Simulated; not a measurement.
**Electron–phonon scattering in AlPtW in the AlB2 type**

Aim: how strongly do electrons couple to phonons in AlPtW in the AlB2 type, and what resistivity does that give?

Main program and level: unnamed code; DFT PBE, scalar-relativistic, plane waves, PAW; PAW set soft_1.

This is a report of a sequence of runs, with most program output left out.

The structure was built from a prototype and need not be the compound's stable phase.

## 1. Set-up

It takes space group P-6m2 (No. 187, hexagonal). Conventional cell: a = 3.737 Å, b = 3.737 Å, c = 3.924 Å, α = 90.00°, β = 90.00°, γ = 120.00°. W has 6 Pt at 2.92 Å and 6 Al at 2.92 Å nearest. Nearest to Al lie 3 Pt at 2.16 Å and 6 W at 2.92 Å. Pt has 3 Al at 2.16 Å and 6 W at 2.92 Å nearest. Farther neighbours are not listed.

## 2. Rough relaxation

The start is far from rest, so a relaxation with loose thresholds does the first part.

input.yaml

```yaml
crystal:
  lattice:
    - [3.73669, 0.0, 0.0]
    - [-1.86834, 3.23607, 0.0]
    - [0.0, 0.0, 3.92352]
  atoms:
    - { symbol: W, position: [0.0, 0.0, 0.0] }
    - { symbol: Al, position: [0.33333333, 0.66666667, 0.5] }
    - { symbol: Pt, position: [0.66666667, 0.33333333, 0.5] }
kpoints:
  mp_grid: { grid: [6, 6, 6] }
hamiltonian:
  xc: pbe
  pseudopotentials: { kind: paw, paw: { folder: soft_1 } }
scf:
  occupations: { method: gaussian, width: 0.1 }
output:
  forces: true
  stress: true
  eigenvalues: true
relax:
  adjacent_minimum: "off"
  f_tol: 0.05
  max_steps: 80
  cell: { stress_tol: 0.5 }
```

Run with:

```console
$ dft run input.yaml --threads 4 --pin off --max-ram 12288MiB --backend cpu --events-out ev --progress --plain --runs-dir out
```

Wall time 6.7 s (4 threads of AMD EPYC 9R14 (Zen 4), shared host); peak memory 0.53 GiB; 22 s of CPU time.

Relaxation path:

| step | energy less that of the first step (eV) | largest force component (eV/Å) | pressure (GPa) | volume (Å³) |
| --- | --- | --- | --- | --- |
| 1 | 0.0000 | 0.0000 | 20.62 | 47.44 |
| 2 | -0.8419 | 0.0000 | 2.40 | 50.15 |
| 3 | -1.2368 | 0.0000 | 1.44 | 49.36 |
| 4 | -1.6075 | 0.0000 | 0.64 | 48.49 |
| 5 | -1.9429 | 0.0000 | 1.66 | 47.34 |
| 6 | -2.2798 | 0.0000 | 2.43 | 46.26 |
| 7 | -2.4901 | 0.0000 | 3.38 | 45.27 |
| 8 | -2.5119 | 0.0000 | -2.28 | 46.19 |
| 9 | -2.5156 | 0.0000 | 0.14 | 45.72 |
| 10* | -2.5424 | 0.0000 | 1.10 | 45.72 |
| 11 | -2.5437 | 0.0000 | 0.12 | 45.91 |
| 12* | -2.5438 | 0.0000 | 0.13 | 45.91 |

Relaxation steps marked * repeat the geometry before them on a plane-wave basis chosen anew for their cell, so energy and pressure can jump there.

The run keeps the 12 symmetry operations that it works with, so distortions that break them were not tested.

| cell as run | before | after | change |
| --- | --- | --- | --- |
| a (Å) | 3.737 | 4.375 | +17.1 % |
| b (Å) | 3.737 | 4.375 | +17.1 % |
| c (Å) | 3.924 | 2.770 | -29.4 % |
| volume (Å³/atom) | 15.81 | 15.30 | -3.2 % |

The relaxed structure:

```cif
data_structure
_symmetry_space_group_name_H-M 'P 1'
_symmetry_Int_Tables_number 1
_cell_length_a 4.3748
_cell_length_b 4.3748
_cell_length_c 2.7700
_cell_angle_alpha 90.000
_cell_angle_beta 90.000
_cell_angle_gamma 120.000
_cell_volume 45.91
loop_
_atom_site_label
_atom_site_type_symbol
_atom_site_fract_x
_atom_site_fract_y
_atom_site_fract_z
_atom_site_occupancy
W1 W 0.00000 0.00000 0.00000 1
Al2 Al 0.33333 0.66667 0.50000 1
Pt3 Pt 0.66667 0.33333 0.50000 1
```

This step gave:

| Property | Result |
| --- | --- |
| pressure | 0.1255 GPa |
| volume per atom | 15.30 Å³/atom |
| metallic on mesh | yes |
| gap on the k-mesh | 0 eV |

The largest force is now zero by symmetry and the largest stress component 0.17 GPa.

## 3. Relaxing cell and atoms

Lattice constant and positions set the bands and the force constants, so the cell is relaxed first.

input.yaml, the sections that differ from step 2:

```yaml
crystal:
  lattice:
    - [4.3747874029, -3.3797e-06, 0.0]
    - [-2.1873907745, 3.7886787169, 0.0]
    - [0.0, 0.0, 2.7699537615]
  atoms:
    - { symbol: W, position: [0.0, 0.0, 0.0] }
    - { symbol: Al, position: [0.3333333333, 0.6666666667, 0.5] }
    - { symbol: Pt, position: [0.6666666667, 0.3333333333, 0.5] }
kpoints:
  mp_grid: { grid: [9, 9, 10] }
relax:
  adjacent_minimum: "off"
  f_tol: 0.005
  max_steps: 80
  cell: { stress_tol: 0.05 }
# hamiltonian, scf, output: as in step 2
```

Wall time 4.5 s (4 threads); peak memory 0.59 GiB.

Relaxation path:

| step | energy less that of the first step (eV) | largest force component (eV/Å) | pressure (GPa) | volume (Å³) |
| --- | --- | --- | --- | --- |
| 1 | 0.0000 | 0.0000 | 0.10 | 45.91 |
| 2 | -0.0001 | 0.0000 | 0.00 | 45.93 |
| 3 | -0.0001 | 0.0000 | -0.02 | 45.93 |
| 4 | -0.0001 | 0.0000 | -0.02 | 45.93 |

The log counts 1 steps on a newly chosen plane-wave basis, not all of them marked here; energy and pressure can jump at such steps.

| conventional cell, symmetrised | before | after | change |
| --- | --- | --- | --- |
| a (Å) | 4.375 | 4.378 | +0.1 % |
| b (Å) | 4.375 | 4.378 | +0.1 % |
| c (Å) | 2.770 | 2.767 | -0.1 % |
| volume (Å³/atom) | 15.30 | 15.31 | +0.0 % |

Final coordinates:

```xyz
3
Lattice="4.3782 0.0000 0.0000 -2.1891 3.7917 0.0000 0.0000 0.0000 2.7670" Properties=species:S:1:pos:R:3 pbc="T T T"
W     0.0000    0.0000    0.0000
Al    0.0000    2.5278    1.3835
Pt    2.1891    1.2639    1.3835
```

This step gave:

- pressure: -0.02238 GPa
- volume per atom: 15.31 Å³/atom

The largest force is now zero by symmetry and the largest stress component 0.027 GPa.

## 4. Relaxing tightly for phonons

No force is left; the cell is relaxed once more with another smearing and tight thresholds.

input.yaml, the sections that differ from step 3:

```yaml
crystal:
  lattice:
    - [4.3782213302, -3.3824e-06, 0.0]
    - [-2.1891077359, 3.7916525866, 0.0]
    - [0.0, 0.0, 2.7669844792]
  atoms:
    - { symbol: W, position: [0.0, 0.0, 0.0] }
    - { symbol: Al, position: [0.3333333333, 0.6666666667, 0.5] }
    - { symbol: Pt, position: [0.6666666667, 0.3333333333, 0.5] }
kpoints:
  mp_grid: { grid: [9, 9, 9] }
scf:
  occupations: { method: methfessel_paxton, width: 0.2 }
relax:
  adjacent_minimum: "off"
  f_tol: 0.001
  max_steps: 60
  cell: { stress_tol: 0.01 }
# hamiltonian, output: as in step 3
```

It took 5.3 s on 4 threads; peak memory 0.58 GiB.

The steps of the relaxation:

| step | energy less that of the first step (eV) | largest force component (eV/Å) | pressure (GPa) | volume (Å³) |
| --- | --- | --- | --- | --- |
| 1 | 0.0000 | 0.0000 | -0.19 | 45.93 |
| 2 | 0.0000 | 0.0000 | 0.46 | 45.80 |
| 3 | -0.0002 | 0.0000 | -0.12 | 45.92 |
| 4 | -0.0002 | 0.0000 | 0.06 | 45.88 |
| 5 | -0.0002 | 0.0000 | 0.00 | 45.90 |
| 6 | -0.0002 | 0.0000 | 0.00 | 45.90 |

The log counts 1 steps on a newly chosen plane-wave basis, not all of them marked here; energy and pressure can jump at such steps. Relaxation step 2 was tried and not accepted.

| conventional cell, symmetrised | before | after | change |
| --- | --- | --- | --- |
| a (Å) | 4.378 | 4.381 | +0.1 % |
| b (Å) | 4.378 | 4.381 | +0.1 % |
| c (Å) | 2.767 | 2.762 | -0.2 % |
| volume (Å³/atom) | 15.31 | 15.30 | -0.1 % |

The relaxed structure:

```xyz
3
Lattice="4.3805 0.0000 0.0000 -2.1903 3.7937 0.0000 0.0000 0.0000 2.7618" Properties=species:S:1:pos:R:3 pbc="T T T"
W     0.0000    0.0000    0.0000
Al    0.0000    2.5291    1.3809
Pt    2.1903    1.2645    1.3809
```

Numbers from this step:

```yaml
pressure: -2.21e-5 GPa
volume_per_atom: 15.30 Å³/atom
```

The largest force is now zero by symmetry and the largest stress component 2.9e-4 GPa, small enough for phonons.

## 5. Phonons: q 2×2×2, k 4×4×6

Before any scattering is computed, the phonons show whether the structure is a minimum.

input.yaml

```yaml
crystal:
  lattice:
    - [4.3805296087, -3.3842e-06, 0.0]
    - [-2.1902618736, 3.7936516153, 0.0]
    - [0.0, 0.0, 2.7617587547]
  atoms:
    - { symbol: W, position: [0.0, 0.0, 0.0] }
    - { symbol: Al, position: [0.3333333333, 0.6666666667, 0.5] }
    - { symbol: Pt, position: [0.6666666667, 0.3333333333, 0.5] }
kpoints:
  mp_grid: { grid: [4, 4, 6] }
hamiltonian:
  xc: pbe
  pseudopotentials: { kind: paw, paw: { folder: soft_1 } }
scf:
  occupations: { method: methfessel_paxton, width: 0.2 }
output:
  eigenvalues: true
phonons:
  method: dfpt
  qmesh: [2, 2, 2]
  temperatures: { t_max: 1000, t_step: 50 }
  qpath:
    path:
      - [[0.0, 0.0, 0.0], [0.5, 0.0, 0.0], [0.33333333, 0.33333333, 0.0], [0.0, 0.0, 0.0], [0.0, 0.0, 0.5], [0.5, 0.0, 0.5], [0.33333333, 0.33333333, 0.5], [0.0, 0.0, 0.5]]
      - [[0.5, 0.0, 0.5], [0.5, 0.0, 0.0]]
      - [[0.33333333, 0.33333333, 0.5], [0.33333333, 0.33333333, 0.0]]
    npoints: 10
```

Elapsed: 20 s, on 4 threads; peak memory 0.64 GiB.

Numbers from this step:

```yaml
zero_point_energy: 0.1004 eV/cell
share_of_imaginary_modes_in_the_plain_interpolation_between_solved_wavevectors: 0
highest_frequency_solved_or_plainly_interpolated: 353.4 cm⁻¹
debye_temperature_second_moment: 383 K
```

Solved on the 2×2×2 mesh alone; all other wavevectors are interpolated. The phonon branches at the labelled points (cm⁻¹):

| point | branch 1 | branch 2 | branch 3 | branch 4 | branch 5 | branch 6 | branch 7 | branch 8 | branch 9 |
| --- | --- | --- | --- | --- | --- | --- | --- | --- | --- |
| Γ | 0 | 0 | 0 | 97 | 142 | 142 | 168 | 353 | 353 |
| halfway | 40 | 45 | 92 | 98 | 128 | 131 | 164 | 349 | 351 |
| M | 62 | 68 | 99 | 110 | 110 | 134 | 158 | 345 | 348 |
| halfway | 67 | 74 | 95 | 97 | 111 | 143 | 157 | 342 | 350 |
| K | 70 | 82 | 92 | 93 | 105 | 150 | 156 | 340 | 351 |
| halfway | 46 | 52 | 98 | 98 | 126 | 129 | 163 | 347 | 351 |
| Γ | 0 | 0 | 0 | 97 | 142 | 142 | 168 | 353 | 353 |
| halfway | 72 | 72 | 113 | 142 | 142 | 142 | 244 | 349 | 349 |
| A | 106 | 106 | 139 | 139 | 146 | 180 | 306 | 345 | 345 |
| halfway | 103 | 103 | 132 | 144 | 149 | 179 | 301 | 344 | 345 |
| L | 101 | 108 | 124 | 145 | 148 | 177 | 297 | 343 | 345 |
| halfway | 97 | 117 | 129 | 141 | 144 | 176 | 296 | 338 | 349 |
| H | 95 | 129 | 133 | 136 | 137 | 175 | 296 | 336 | 350 |
| halfway | 100 | 107 | 132 | 144 | 148 | 178 | 300 | 342 | 346 |
| A | 106 | 106 | 139 | 139 | 146 | 180 | 306 | 345 | 345 |
| jump to L | 101 | 108 | 124 | 145 | 148 | 177 | 297 | 343 | 345 |
| halfway | 83 | 101 | 118 | 126 | 132 | 148 | 237 | 344 | 346 |
| M | 62 | 68 | 99 | 110 | 110 | 134 | 158 | 345 | 348 |
| jump to H | 95 | 129 | 133 | 136 | 137 | 175 | 296 | 336 | 350 |
| halfway | 84 | 109 | 112 | 119 | 139 | 147 | 237 | 338 | 350 |
| K | 70 | 82 | 92 | 93 | 105 | 150 | 156 | 340 | 351 |

Lowest modes at the softest wavevector of the mesh. Modes at q = (0.500, 0.500, 0.000), with each element's share of the kinetic energy:

| mode | frequency (cm⁻¹) | W % | Al % | Pt % |
| --- | --- | --- | --- | --- |
| 1 | 61.9 | 37 | 2 | 61 |
| 2 | 67.8 | 34 | 2 | 64 |
| 3 | 99.2 | 62 | 3 | 36 |
| 4 | 109.6 | 28 | 3 | 69 |
| 5 | 110.5 | 61 | 8 | 31 |
| 6 | 134.5 | 71 | 0 | 29 |

Displacements in mode 1 (61.9 cm⁻¹), the largest set to 1, in the home cell:
```
W1  -0.46 -0.80  0.00
Al2  0.30  0.52  0.00
Pt3 -0.58 -1.00  0.00
```

Displacements in mode 6 (134.5 cm⁻¹), the largest set to 1, in the home cell:
```
W1   1.00 -0.58  0.00
Al2 -0.09  0.05  0.00
Pt3  0.62 -0.36  0.00
```

Among the solved wavevectors the lowest mode, translations apart, is 61.9 cm⁻¹, so these are real on this k mesh.

## 6. Resistivity: q 2×2×2, k 4×4×6, scattering 8×8×12

A first run on coarse meshes.

input.yaml: that of step 5 with these lines changed.

```diff
@@ -28 +28,6 @@
     npoints: 10
+  electrical_resistivity:
+    mesh: [8, 8, 12]
+    temperatures: [20.0, 50.0, 77.0, 100.0, 150.0, 200.0, 300.0, 400.0, 600.0, 800.0]
+  superconductivity: { mesh: [8, 8, 12], eliashberg_equations: false }
+  electron_occupations: "off"
```

Elapsed: 43 s, on 4 threads; peak memory 0.83 GiB; 2.6 min of CPU time.

This step gave:

```yaml
resistivity_at_300_k: 27.38 μΩ cm, mean of the axes
coupling_constant_lambda: 0.4838
density_of_states_at_the_fermi_level: 1.218 states/eV a spin and cell
log_mean_phonon_energy_omega_log: 14.46 meV
transport_coupling_constant_lambda_tr: 0.5502, 0.5502, 0.5192 (xx, yy, zz)
drude_plasma_energy: 4.701, 4.701, 5.165 eV (xx, yy, zz)
resistivity_times_mean_free_path: 10.82, 10.82, 7.869 × 10⁻¹⁶ Ω m² (xx, yy, zz)
second_moment_phonon_energy_omega: 17.76 meV
```

The Eliashberg function α²F has structure finer than the step of the table below, so its rows give means over 2 meV, whole bins alone (the curve runs from 0.171 to 43.6 meV). Peaks (meV: height): α²F 12.5: 0.330, 17.6: 0.616, 36.5: 0.0898, 43.3: 0.363; α²F tr 17.6: 0.654, 36.5: 0.0893, 42.6: 0.402, 43.3: 0.400.

The Eliashberg function α²F by phonon energy; means over each step:

| phonon energy (meV) | α²F | α²F tr |
| --- | --- | --- |
| 2 | 4.4e-4 | 2.2e-4 |
| 4 | 0.00511 | 0.00361 |
| 6 | 0.0206 | 0.0194 |
| 8 | 0.0802 | 0.0928 |
| 10 | 0.0943 | 0.121 |
| 12 | 0.256 | 0.261 |
| 14 | 0.226 | 0.278 |
| 16 | 0.362 | 0.418 |
| 18 | 0.378 | 0.422 |
| 20 | 0.0715 | 0.0652 |
| 22 | 0.0499 | 0.0345 |
| 24 | 0.00797 | 0.00918 |
| 26 | 0.00789 | 0.0105 |
| 28 | 0.00886 | 0.0130 |
| 30 | 0.0112 | 0.0171 |
| 32 | 0.0137 | 0.0202 |
| 34 | 0.0230 | 0.0301 |
| 36 | 0.0534 | 0.0542 |
| 38 | 0.00871 | 0.00774 |
| 40 | 0 | 0 |
| 42 | 0.151 | 0.174 |

Resistivity, by row:

| T (K) | ρ_xx (μΩ cm) | ρ_yy | ρ_zz | ρ by Ziman's lowest order, mean | ρ by relaxation times, mean | within 2 % of the coarser mesh |
| --- | --- | --- | --- | --- | --- | --- |
| 20 | 0.0568 | 0.0568 | 0.0411 | 0.09698 | 0.05573 | no |
| 50 | 1.773 | 1.773 | 1.299 | 1.993 | 1.611 | no |
| 77 | 4.656 | 4.656 | 3.558 | 4.745 | 4.294 | no |
| 100 | 7.301 | 7.301 | 5.654 | 7.235 | 6.776 | no |
| 150 | 13.04 | 13.04 | 10.17 | 12.68 | 12.16 | no |
| 200 | 18.63 | 18.63 | 14.6 | 18.07 | 17.4 | no |
| 300 | 29.34 | 29.34 | 23.46 | 28.74 | 27.57 | no |
| 400 | 39.42 | 39.42 | 32.5 | 39.34 | 37.4 | no |
| 600 | 58.27 | 58.27 | 51.28 | 60.61 | 56.38 | no |
| 800 | 76.12 | 76.12 | 70.91 | 82.23 | 74.97 | no |

By its own test the run is not converged in the mesh. λ = 0.484 and 27.4 μΩ cm at 300 K. The run's own test puts 54 % between its two finest meshes on the component of the resistivity at 300 K that moves most, so it is not converged. By the run's own test λ moves by 12 % between its two finest scattering meshes.

## 7. Coupling and resistivity: q 3×3×3, k 6×6×9, scattering 8×8×12

The next rung changes the q mesh, which sets the reach of the force constants and couplings; the k mesh of the density and its response; the phonon self-energy between the q points, now taken in.

input.yaml: that of step 6 with these lines changed.

```diff
@@ -10,3 +10,3 @@
 kpoints:
-  mp_grid: { grid: [4, 4, 6] }
+  mp_grid: { grid: [6, 6, 9] }
 hamiltonian:
@@ -20,3 +20,3 @@
   method: dfpt
-  qmesh: [2, 2, 2]
+  qmesh: [3, 3, 3]
   temperatures: { t_max: 1000, t_step: 50 }
@@ -31,3 +31,2 @@
     temperatures: [20.0, 50.0, 77.0, 100.0, 150.0, 200.0, 300.0, 400.0, 600.0, 800.0]
-  superconductivity: { mesh: [8, 8, 12], eliashberg_equations: false }
-  electron_occupations: "off"
+  superconductivity: { mesh: [8, 8, 12] }
```

Wall time 6.8 min (4 threads); peak memory 5.7 GiB; 26 min of CPU time.

This step gave:

```
zero point energy                                 : 0.09883 eV/cell
highest frequency, solved or plainly interpolated : 350.8 cm⁻¹
Debye temperature (second moment)                 : 379 K
resistivity at 300 K                              : 34.75 μΩ cm, mean of the axes
coupling constant λ                               : 0.6056
density of states at the Fermi level              : 1.237 states/eV a spin and cell
log mean phonon energy ħω_log                     : 12.34 meV
transport coupling constant λ_tr                  : 0.7343, 0.7343, 0.6536 (xx, yy, zz)
Drude plasma energy                               : 4.707, 4.707, 5.358 eV (xx, yy, zz)
resistivity times mean free path                  : 10.84, 10.84, 7.511 × 10⁻¹⁶ Ω m² (xx, yy, zz)
second-moment phonon energy ħω₂                   : 15.77 meV
```

The run reports squared frequencies that differ by up to 48 % between the solve mesh and the fine mesh. By its own test the run is not converged in the mesh. λ = 0.606 and 34.8 μΩ cm at 300 K, against 0.484 and 27.4 in the run with q 2×2×2, k 4×4×6, scattering 8×8×12 (+25.2 % and +26.9 %). N(E_F) moves by +1.6 % and the coupling-weighted phonon energy by -11.2 %; λ goes as N/ω², which would give +28.9 % if the matrix elements stayed. The run's own test puts 38 % between its two finest meshes on the component of the resistivity at 300 K that moves most, more than that change; on the next coarser mesh the mean ρ changes by +17.7 % between the two runs, against +26.9 % on the finest. By the run's own test λ moves by 22 % between its two finest scattering meshes.

## 8. Resistivity: scattering mesh 18×18×20

The next rung changes the scattering mesh, which samples the Fermi surface.

input.yaml: that of step 7 with these lines changed.

```diff
@@ -29,4 +29,4 @@
   electrical_resistivity:
-    mesh: [8, 8, 12]
+    mesh: [18, 18, 20]
     temperatures: [20.0, 50.0, 77.0, 100.0, 150.0, 200.0, 300.0, 400.0, 600.0, 800.0]
-  superconductivity: { mesh: [8, 8, 12] }
+  superconductivity: { mesh: [18, 18, 20] }
```

Elapsed: 8.4 min, on 4 threads; peak memory 5.7 GiB.

This step gave:

```
resistivity at 300 K                 : 32.4 μΩ cm, mean of the axes
coupling constant λ                  : 0.6166
density of states at the Fermi level : 1.238 states/eV a spin and cell
log mean phonon energy ħω_log        : 12 meV
transport coupling constant λ_tr     : 0.7319, 0.7319, 0.6166 (xx, yy, zz)
Drude plasma energy                  : 4.889, 4.889, 4.881 eV (xx, yy, zz)
resistivity times mean free path     : 9.589, 9.589, 8.598 × 10⁻¹⁶ Ω m² (xx, yy, zz)
second-moment phonon energy ħω₂      : 15.61 meV
```

The Eliashberg function α²F has structure finer than the step of the table below, so its rows give means over 2 meV, whole bins alone (the curve runs from 0.17 to 43.3 meV). Peaks (meV: height): α²F 12.4: 0.468, 13.8: 0.644, 37.2: 0.103, 42.0: 0.305, 42.7: 0.291; α²F tr 13.8: 0.697, 36.9: 0.0954, 42.0: 0.359, 42.7: 0.281.

The Eliashberg function α²F by phonon energy; means over each step:

| phonon energy (meV) | α²F | α²F tr |
| --- | --- | --- |
| 2 | 0.00139 | 7.7e-4 |
| 4 | 0.0301 | 0.0382 |
| 6 | 0.0962 | 0.116 |
| 8 | 0.0782 | 0.0968 |
| 10 | 0.158 | 0.194 |
| 12 | 0.363 | 0.386 |
| 14 | 0.511 | 0.559 |
| 16 | 0.261 | 0.272 |
| 18 | 0.134 | 0.164 |
| 20 | 0.0747 | 0.0696 |
| 22 | 0.0142 | 0.0107 |
| 24 | 0.00591 | 0.00674 |
| 26 | 0.00672 | 0.00861 |
| 28 | 0.00838 | 0.0117 |
| 30 | 0.00948 | 0.0137 |
| 32 | 0.0119 | 0.0171 |
| 34 | 0.0190 | 0.0258 |
| 36 | 0.0573 | 0.0621 |
| 38 | 0.0220 | 0.0195 |
| 40 | 0.00566 | 0.00591 |
| 42 | 0.213 | 0.229 |

The run reports squared frequencies that differ by up to 48 % between the solve mesh and the fine mesh. By its own test the run is not converged in the mesh. λ = 0.617 and 32.4 μΩ cm at 300 K, against 0.606 and 34.8 in the run with q 3×3×3, k 6×6×9, scattering 8×8×12 (+1.8 % and -6.8 %). The run's own test puts 12 % between its two finest meshes on the component of the resistivity at 300 K that moves most, more than that change.

[end of part 1 of 2]

[Logs are printed without paths, hosts, clocks, repeated set-up lines and the standing remarks that a program may print on its own settings, such as how far it seeks lower states.]

[Hosts, paths, dates, database ids (printed as entryN), source tags and the programs' standing remarks are cut or masked in the printed files.]
